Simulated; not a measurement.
Entries from a set of simulations; values are calculated unless marked as measured.

### LiGeF3 (model cell, started as cubic perovskite with Ge in the octahedra): from the cell to its phonons

Symmetry: Pm-3m, No. 221, cubic system. Conventional cell: a = 4.340 Å, b = 4.340 Å, c = 4.340 Å, α = 90.00°, β = 90.00°, γ = 90.00°. Nearest to Li lie 12 F at 3.07 Å. Nearest to Ge lie 6 F at 2.17 Å. Nearest to F lie 2 Ge at 2.17 Å. Farther neighbours and most contacts between anions are not listed.

```yaml
method: DFT r2SCAN, scalar-relativistic, plane waves, PAW; PAW set soft_1
program: unnamed code
settings_of_one_run: cutoff 500 eV, 12×12×12 k-mesh, 2×2×2 q-mesh, fixed occupations, PAW set soft 1
cost: 6 runs, 15 min in all on 8 threads of AMD EPYC 7B13 (Zen 3), shared host (the runs of this entry)
notes: The structure was built from a prototype and need not be the compound’s stable phase. The program’s warnings: vibrations at or below zero. The starting cell was built on a prototype and not taken from a measurement, so the phase need not exist. With the macroscopic field of the longitudinal modes the top of the zone-centre spectrum lies at 419 cm⁻¹, against 155 cm⁻¹ without it. The q mesh stands for a supercell only 8.7 Å across, so branches between the solved wavevectors are rough. These are harmonic frequencies at zero temperature: anharmonic shifts, linewidths and thermal expansion are left out.
space_group_after_relaxation_within_0p01_a: Pm-3m
volume_per_atom: 16.4 Å³
gap_on_the_k_mesh: 1.43 eV
highest_optical_mode_at_the_zone_centre_no_lo_to_term: 155 cm⁻¹
top_of_the_zone_centre_spectrum_with_the_field: 419 cm⁻¹
lowest_optical_zone_centre_mode: -308 cm⁻¹
mean_high_frequency_dielectric_constant: 3.42
largest_born_charge_third_of_the_trace: 3.78 e
lowest_mode_on_the_q_mesh_acoustic_modes_at_gamma_apart: -308 cm⁻¹
highest_frequency_on_the_path_or_at_a_solved_wavevector: 426 cm⁻¹
imaginary_modes_on_the_2x2x2_q_mesh: yes
```

Modes are clearly imaginary (beyond 10i cm⁻¹) at 4 of the 4 irreducible wavevectors, most at Γ (308.1i cm⁻¹), so this structure is not a minimum of the energy. Without the field, the optical modes at Γ span -308 to 155 cm⁻¹ (negative means imaginary).

[Logs are printed without paths, hosts, clocks, repeated set-up lines and the standing remarks that a program may print on its own settings, such as how far it seeks lower states.]

[Hosts, paths, dates, database ids (printed as entryN), source tags and the programs' standing remarks are cut or masked in the printed files.]
